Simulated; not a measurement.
# Photoemission of amorphous Ge2Sb2Te5, part 2 of 7

Aim: make a small model of amorphous Ge2Sb2Te5 and see how disorder spreads its core levels and valence spectrum. Spin–orbit coupling is left out of the bands throughout.

DFT, PBE, plane-wave PAW, scalar-relativistic; PAW set soft_1.

So far: Set-up; Relaxation.

## (3) Dynamics at 1800 K

A short run with the thermostat set to 1800 K, starting from rest and too brief to equilibrate, lets the random network rearrange; the cutoff and mesh are cut down, since only a plausible structure is wanted.

Input file input.yaml:

```yaml
crystal:
  lattice:
    - [9.5353205541, 0.0, 0.0]
    - [0.0, 9.5353205541, 0.0]
    - [0.0, 0.0, 9.5353205541]
  atoms:
    - { symbol: Ge, position: [0.9900746022, 0.2315257492, 0.6216788367] }
    - { symbol: Ge, position: [0.7492912097, 0.596948445, 0.8831088571] }
    - { symbol: Ge, position: [0.4415269155, 0.5356290415, 0.1612341045] }
    - { symbol: Ge, position: [0.3445222296, 0.7492982691, 0.2604329263] }
    - { symbol: Ge, position: [0.7838036607, 0.8490961363, 1.0179555707] }
    - { symbol: Ge, position: [0.8732633723, 0.9364885501, 0.7170049556] }
    - { symbol: Sb, position: [0.499843263, 0.9388303824, 0.1259927584] }
    - { symbol: Sb, position: [0.3873571694, 0.6474074, 0.5349628861] }
    - { symbol: Sb, position: [0.1170459879, 0.9241070472, 0.1786432224] }
    - { symbol: Sb, position: [0.7443444807, 0.2900121975, 0.2219808094] }
    - { symbol: Sb, position: [0.1681892209, 0.8060446876, 0.7193219182] }
    - { symbol: Sb, position: [0.694116267, 0.6003120055, 0.5890967204] }
    - { symbol: Te, position: [0.7216639721, 0.6124737537, 0.2173001256] }
    - { symbol: Te, position: [0.7611712848, -0.0223462878, 0.2739987809] }
    - { symbol: Te, position: [-0.0311002952, 0.186525767, 0.9150840521] }
    - { symbol: Te, position: [0.61325539, 0.927914922, 0.609520355] }
    - { symbol: Te, position: [0.0877429506, 0.2489225371, 0.2218934879] }
    - { symbol: Te, position: [0.9190166864, 0.7727565681, 0.4736135022] }
    - { symbol: Te, position: [0.6965094618, 0.3120653029, 0.8954927522] }
    - { symbol: Te, position: [0.1570396799, 0.0332234544, 0.4941383363] }
    - { symbol: Te, position: [0.261780088, 1.0096983116, 0.9081446315] }
    - { symbol: Te, position: [0.4334912452, 0.5879635422, 0.8776721431] }
    - { symbol: Te, position: [0.0827751175, 0.567693445, 0.2081078563] }
    - { symbol: Te, position: [0.0778802116, 0.5171480529, 0.5626878545] }
    - { symbol: Te, position: [0.4267820038, 0.2517599614, 0.1958053861] }
    - { symbol: Te, position: [1.0670740791, 0.5607552753, 0.8947304293] }
    - { symbol: Te, position: [0.7114227424, 0.2714710744, 0.5509998612] }
kpoints:
  mp_grid: { grid: [1, 1, 1] }
scf:
  occupations: { method: fermi_dirac, width: 0.1 }
  n_extra_bands: 19
hamiltonian:
  xc: pbe
  pseudopotentials: { kind: paw, paw: { folder: soft_1 } }
output:
  forces: true
basis:
  ecutwfc: 320
md:
  timestep: 2.5
  n_steps: 495
  ensemble: nvt_langevin
  temperature: 1800
  seed: 0
```

The run is started by

```bash
> dft run input.yaml --threads 8 --pin off --max-ram 23552MiB --backend cpu --events-out ev --progress --plain --runs-dir out
```

Numbers of over 12 decimals in the logs are rounded to 6 here.

The log of the run:

```text
Warning: md: disabling space-group detection — thermal motion breaks the input geometry's symmetry, so no spatial operation reduces the k-mesh or symmetrises the density; time reversal is kept, so that k and −k are solved as one point where they differ and the mesh holds both, and exact exchange and, on two spinor components, a DFT+U term hold to it where the run has them: on two components no moment then forms, and  [...]
[...]
Crystal: 27 atoms, lattice volume = 866.974 Å³
Basis set: ecut = 320 eV, 11123 PW (Γ), exchange–correlation on 120×120×120 points (8 copies of the dense FFT grid, shifted against one another)
Bands: 226, of which v1, the nominal top of the filled ones, is band 207 counted from 1 (206 counted from 0)
Symmetry: 1 space group operations
k-points: 1
[...]
SCF iter   1: F=—  HF=-169386.207776 eV  |F-HF|=—  |Δ(HF+E_count)|=         —  Δρ=1.76e-2  dr2=9.47e0  ethr=3.10e-3  ⟨swp⟩=6.0  Hψ=864  notcnv=0
[...]
SCF iter  12: F=-169384.494389 eV  HF=-169384.494389 eV  |F-HF|=1.18e-8  |Δ(HF+E_count)|=   9.18e-8  Δρ=1.05e-6  dr2=2.40e-8  ethr=6.52e-12  ⟨swp⟩=5.0  Hψ=823  notcnv=0
SCF 1 converged in 12 iterations: F = -169384.494389 eV  dr2 = 2.40e-8
[...]
md step     0: t =     0.00 fs  T =     0.0 K  F+E_penalty+E_count = -169384.49438876 eV  E_kin = 0.000000 eV  (12 SCF iters)
[...]
SCF iter   6: F=-169384.494122 eV  HF=-169384.494122 eV  |F-HF|=7.71e-9  |Δ(HF+E_count)|=   3.39e-8  Δρ=7.34e-7  dr2=1.13e-8  ethr=6.52e-12  ⟨swp⟩=3.0  Hψ=874  notcnv=0
SCF 2 converged in 6 iterations: F = -169384.494122 eV  dr2 = 1.13e-8
md step     1: t =     2.50 fs  T =    87.6 K  F+E_penalty+E_count = -169384.49412158 eV  E_kin = 0.305614 eV  (6 SCF iters)
[...]
SCF iter   7: F=-169384.493207 eV  HF=-169384.493207 eV  |F-HF|=8.09e-9  |Δ(HF+E_count)|=   5.41e-9  Δρ=7.95e-7  dr2=1.19e-8  ethr=6.52e-12  ⟨swp⟩=4.0  Hψ=767  notcnv=0
SCF 3 converged in 7 iterations: F = -169384.493207 eV  dr2 = 1.19e-8
md step     2: t =     5.00 fs  T =   168.0 K  F+E_penalty+E_count = -169384.49320701 eV  E_kin = 0.586409 eV  (7 SCF iters)
[... from here on, the SCF cycles and remarks between the steps are left out ...]
md step     3: t =     7.50 fs  T =   242.2 K  F+E_penalty+E_count = -169384.49161903 eV  E_kin = 0.845279 eV  (7 SCF iters)
md step     4: t =    10.00 fs  T =   307.2 K  F+E_penalty+E_count = -169384.48757319 eV  E_kin = 1.072289 eV  (7 SCF iters)
md step     5: t =    12.50 fs  T =   369.0 K  F+E_penalty+E_count = -169384.47935869 eV  E_kin = 1.287948 eV  (6 SCF iters)
md step     6: t =    15.00 fs  T =   412.9 K  F+E_penalty+E_count = -169384.46731536 eV  E_kin = 1.441081 eV  (6 SCF iters)
md step     7: t =    17.50 fs  T =   587.1 K  F+E_penalty+E_count = -169384.45084169 eV  E_kin = 2.049114 eV  (6 SCF iters)
md step     8: t =    20.00 fs  T =   702.2 K  F+E_penalty+E_count = -169384.42449436 eV  E_kin = 2.450580 eV  (6 SCF iters)
md step     9: t =    22.50 fs  T =   701.6 K  F+E_penalty+E_count = -169384.38463476 eV  E_kin = 2.448553 eV  (6 SCF iters)
md step    10: t =    25.00 fs  T =   697.9 K  F+E_penalty+E_count = -169384.33383382 eV  E_kin = 2.435625 eV  (8 SCF iters)
md step    11: t =    27.50 fs  T =   660.3 K  F+E_penalty+E_count = -169384.27460126 eV  E_kin = 2.304541 eV  (6 SCF iters)
md step    12: t =    30.00 fs  T =   673.5 K  F+E_penalty+E_count = -169384.21167914 eV  E_kin = 2.350414 eV  (6 SCF iters)
md step    13: t =    32.50 fs  T =   761.7 K  F+E_penalty+E_count = -169384.14480815 eV  E_kin = 2.658395 eV  (6 SCF iters)
md step    14: t =    35.00 fs  T =   693.5 K  F+E_penalty+E_count = -169384.07332540 eV  E_kin = 2.420183 eV  (6 SCF iters)
md step    15: t =    37.50 fs  T =   743.4 K  F+E_penalty+E_count = -169383.99790073 eV  E_kin = 2.594459 eV  (6 SCF iters)
md step    16: t =    40.00 fs  T =   792.0 K  F+E_penalty+E_count = -169383.91288955 eV  E_kin = 2.764057 eV  (6 SCF iters)
md step    17: t =    42.50 fs  T =   850.8 K  F+E_penalty+E_count = -169383.81851460 eV  E_kin = 2.969462 eV  (6 SCF iters)
md step    18: t =    45.00 fs  T =   922.0 K  F+E_penalty+E_count = -169383.71953190 eV  E_kin = 3.217954 eV  (6 SCF iters)
md step    19: t =    47.50 fs  T =   971.4 K  F+E_penalty+E_count = -169383.62798862 eV  E_kin = 3.390091 eV  (6 SCF iters)
md step    20: t =    50.00 fs  T =  1023.2 K  F+E_penalty+E_count = -169383.54528316 eV  E_kin = 3.571044 eV  (8 SCF iters)
md step    21: t =    52.50 fs  T =   946.8 K  F+E_penalty+E_count = -169383.46463377 eV  E_kin = 3.304185 eV  (6 SCF iters)
md step    22: t =    55.00 fs  T =  1042.4 K  F+E_penalty+E_count = -169383.38528522 eV  E_kin = 3.637839 eV  (6 SCF iters)
md step    23: t =    57.50 fs  T =  1095.2 K  F+E_penalty+E_count = -169383.29553300 eV  E_kin = 3.822341 eV  (6 SCF iters)
md step    24: t =    60.00 fs  T =  1150.2 K  F+E_penalty+E_count = -169383.19149870 eV  E_kin = 4.014246 eV  (6 SCF iters)
md step    25: t =    62.50 fs  T =  1126.7 K  F+E_penalty+E_count = -169383.07942942 eV  E_kin = 3.932136 eV  (6 SCF iters)
md step    26: t =    65.00 fs  T =  1099.4 K  F+E_penalty+E_count = -169382.94653886 eV  E_kin = 3.837037 eV  (6 SCF iters)
md step    27: t =    67.50 fs  T =  1147.9 K  F+E_penalty+E_count = -169382.78532661 eV  E_kin = 4.006253 eV  (6 SCF iters)
md step    28: t =    70.00 fs  T =  1124.3 K  F+E_penalty+E_count = -169382.60899460 eV  E_kin = 3.923828 eV  (6 SCF iters)
md step    29: t =    72.50 fs  T =  1162.0 K  F+E_penalty+E_count = -169382.42080816 eV  E_kin = 4.055280 eV  (5 SCF iters)
md step    30: t =    75.00 fs  T =  1198.6 K  F+E_penalty+E_count = -169382.21401068 eV  E_kin = 4.183067 eV  (7 SCF iters)
md step    31: t =    77.50 fs  T =  1121.2 K  F+E_penalty+E_count = -169382.00120082 eV  E_kin = 3.913054 eV  (5 SCF iters)
md step    32: t =    80.00 fs  T =  1130.2 K  F+E_penalty+E_count = -169381.79060179 eV  E_kin = 3.944589 eV  (5 SCF iters)
md step    33: t =    82.50 fs  T =  1053.4 K  F+E_penalty+E_count = -169381.58247199 eV  E_kin = 3.676351 eV  (6 SCF iters)
md step    34: t =    85.00 fs  T =  1033.2 K  F+E_penalty+E_count = -169381.38840169 eV  E_kin = 3.605816 eV  (5 SCF iters)
md step    35: t =    87.50 fs  T =  1060.5 K  F+E_penalty+E_count = -169381.20944136 eV  E_kin = 3.701025 eV  (5 SCF iters)
md step    36: t =    90.00 fs  T =   972.5 K  F+E_penalty+E_count = -169381.05545207 eV  E_kin = 3.394113 eV  (6 SCF iters)
md step    37: t =    92.50 fs  T =  1026.7 K  F+E_penalty+E_count = -169380.92377918 eV  E_kin = 3.583370 eV  (5 SCF iters)
md step    38: t =    95.00 fs  T =   933.4 K  F+E_penalty+E_count = -169380.79705730 eV  E_kin = 3.257657 eV  (5 SCF iters)
md step    39: t =    97.50 fs  T =   878.5 K  F+E_penalty+E_count = -169380.68852869 eV  E_kin = 3.065931 eV  (5 SCF iters)
[...]
md step    79: t =   197.50 fs  T =  1460.6 K  F+E_penalty+E_count = -169380.55859700 eV  E_kin = 5.097577 eV  (5 SCF iters)
md step    80: t =   200.00 fs  T =  1491.3 K  F+E_penalty+E_count = -169380.46928499 eV  E_kin = 5.204494 eV  (7 SCF iters)
md step    81: t =   202.50 fs  T =  1449.5 K  F+E_penalty+E_count = -169380.36071290 eV  E_kin = 5.058674 eV  (6 SCF iters)
md step    82: t =   205.00 fs  T =  1434.6 K  F+E_penalty+E_count = -169380.26355340 eV  E_kin = 5.006817 eV  (6 SCF iters)
md step    83: t =   207.50 fs  T =  1427.0 K  F+E_penalty+E_count = -169380.19376980 eV  E_kin = 4.980252 eV  (5 SCF iters)
md step    84: t =   210.00 fs  T =  1300.5 K  F+E_penalty+E_count = -169380.14842677 eV  E_kin = 4.538805 eV  (5 SCF iters)
md step    85: t =   212.50 fs  T =  1363.5 K  F+E_penalty+E_count = -169380.10652850 eV  E_kin = 4.758753 eV  (6 SCF iters)
md step    86: t =   215.00 fs  T =  1381.7 K  F+E_penalty+E_count = -169380.05248808 eV  E_kin = 4.822249 eV  (5 SCF iters)
md step    87: t =   217.50 fs  T =  1358.2 K  F+E_penalty+E_count = -169380.00913449 eV  E_kin = 4.740280 eV  (5 SCF iters)
md step    88: t =   220.00 fs  T =  1396.1 K  F+E_penalty+E_count = -169379.98748260 eV  E_kin = 4.872349 eV  (6 SCF iters)
md step    89: t =   222.50 fs  T =  1351.6 K  F+E_penalty+E_count = -169379.99093085 eV  E_kin = 4.717174 eV  (6 SCF iters)
[...]
SCF iter   7: F=-169380.024889 eV  HF=-169380.024889 eV  |F-HF|=4.13e-9  |Δ(HF+E_count)|=   3.49e-9  Δρ=9.76e-7  dr2=1.23e-8  ethr=6.52e-12  ⟨swp⟩=5.0  Hψ=781  notcnv=0
SCF 91 converged in 7 iterations: F = -169380.024889 eV  dr2 = 1.23e-8
md step    90: t =   225.00 fs  T =  1395.0 K  F+E_penalty+E_count = -169380.02488861 eV  E_kin = 4.868747 eV  (7 SCF iters)
SCF iter   1: F=—  HF=-169380.093799 eV  |F-HF|=—  |Δ(HF+E_count
```

Wall time 12 min (8 threads of Arm Neoverse V2, shared host); peak memory 0.88 GiB.

The trajectory, sampled:

```
time (fs)  T (K)  potential (meV/atom)
      0.0      0                   0.0
     82.5   1053                 107.8
    165.0   1578                 144.7
    247.5   1446                 156.1
    330.0   1816                 167.8
    412.5   1572                 231.0
    495.0   1664                 248.7
    577.5   1582                 285.7
    660.0   1980                 213.4
    742.5   2460                 230.0
    825.0   2463                 214.0
    907.5   1906                 276.2
    990.0   1892                 212.1
   1072.5   2175                 207.0
   1155.0   1625                 249.5
   1237.5   2802                 208.6
```

Mean square displacement at the end: Ge 3.3 Å², Sb 3.2 Å², Te 1.8 Å².

Positions (Å) and forces (eV/Å) at 1237.5 fs:

```xyz
27
Lattice="9.535 0.000 0.000 0.000 9.535 0.000 0.000 0.000 9.535" Properties=species:S:1:pos:R:3:forces:R:3 pbc="T T T"
Ge   10.275    2.978    4.457   -0.247   -0.805    0.304
Ge    7.268    5.972    9.386   -0.424    0.505    0.284
Ge    3.189    6.095    1.804    0.156    0.656   -0.158
Ge    4.410    8.703    1.793   -0.837   -0.381    0.525
Ge    5.033    7.941    8.710   -0.740   -0.250    0.560
Ge    9.836    9.563    5.388    0.376    1.821   -0.011
Sb    3.240   10.791    0.392    0.350   -0.357   -0.089
Sb    4.904    5.422    5.144   -0.041    0.842    0.543
Sb    0.582    8.915    1.480    0.915    0.546   -0.026
Sb    7.240    2.418    1.864   -0.576    0.342    0.245
Sb    4.599    8.262    6.055    0.334   -0.042   -0.448
Sb    7.958    4.754    5.675   -0.209   -0.826    0.131
Te    6.801    5.392    2.692   -0.364    0.597   -1.261
Te    7.127   -0.484    1.758   -0.031   -0.227   -0.128
Te    1.036    2.610    7.858   -0.347   -0.403   -0.309
Te    7.225    9.134    7.748   -0.241   -0.435   -0.813
Te    0.658    2.427    1.570   -0.882    1.458    0.273
Te    8.631    7.339    4.464   -0.974    0.789    0.094
Te    6.922    3.472    8.367    0.452   -0.608    0.605
Te    3.813    1.067    3.946    0.249   -0.765    0.393
Te    1.195    8.705    7.962    0.268    1.620    0.311
Te    3.987    5.151    8.317    0.183    0.121    0.337
Te    0.339    6.047    1.228    0.897   -1.804   -0.048
Te    1.764    6.508    4.824    0.943   -1.146   -0.607
Te    3.798    3.421    2.230    0.738   -0.173   -0.699
Te   10.587    5.834    7.654   -0.133   -1.013    0.859
Te    7.501    1.794    5.240    0.182   -0.060   -0.870
```

From the last frames. Pair distribution g(r) against r; read off at these points:

```
r (Å)  Te–Te  Te–Ge   Te–Sb  Ge–Ge  Ge–Sb
 0.04      0      0       0      0      0
 0.26      0      0       0      0      0
 0.49      0      0       0      0      0
 0.71      0      0       0      0      0
 1.01      0      0       0      0      0
 1.24      0      0       0      0      0
 1.46      0      0       0      0      0
 1.69      0      0       0      0      0
 1.91      0      0       0      0      0
 2.14      0      0       0      0      0
 2.44      0      0       0      0      0
 2.66      0   3.06       0      0      0
 2.89   1.47   4.60    3.22   3.06      0
 3.11  0.950  0.528    4.75   1.32      0
 3.34   2.39   1.26    1.61      0      0
 3.56   1.69   2.52    1.81      0  0.503
 3.86   1.30  0.257   0.771      0   3.64
 4.01   1.90  0.317   0.952      0   1.98
 4.09   1.41  0.306  0.0765      0   1.15
 4.31  0.659   1.58   0.962      0   1.20
 4.54   2.04  0.993    1.92   1.86   1.24
 4.69   1.54   1.63   0.523  0.291   2.47
 4.76  0.270  0.338   0.451   2.25  0.422
 4.99  0.945   1.08   0.822      0   1.80
 5.29  0.548   1.46   0.777      0  0.914
 5.51  0.101   1.18   0.505  0.841  0.526
 5.74   1.40  0.310   0.815   1.36  0.970
 5.96   1.87  0.575   0.395   1.08   1.44
```

Beyond half the shortest lattice vector, 4.8 Å, g(r) counts periodic images.

This step gave:

| Item | Value |
| --- | --- |
| free energy | -169378.8632 eV |
| energy at zero smearing | -169378.6572 eV |
| smearing term TS | 0.4122 eV |
| Fermi energy | 8.225 eV |
| gap by band count | 0.1277 eV |

(Continued in part 3 of 7.)

[Logs are printed without paths, hosts, clocks, repeated set-up lines and the standing remarks that a program may print on its own settings, such as how far it seeks lower states.]

[Hosts, paths, dates, database ids (printed as entryN), source tags and the programs' standing remarks are cut or masked in the printed files.]

[Maps of the electrostatic potential energy from the program leave out the sawtooth potential of an applied field or a dipole correction, so their vacuum need not be flat; work functions include it.]
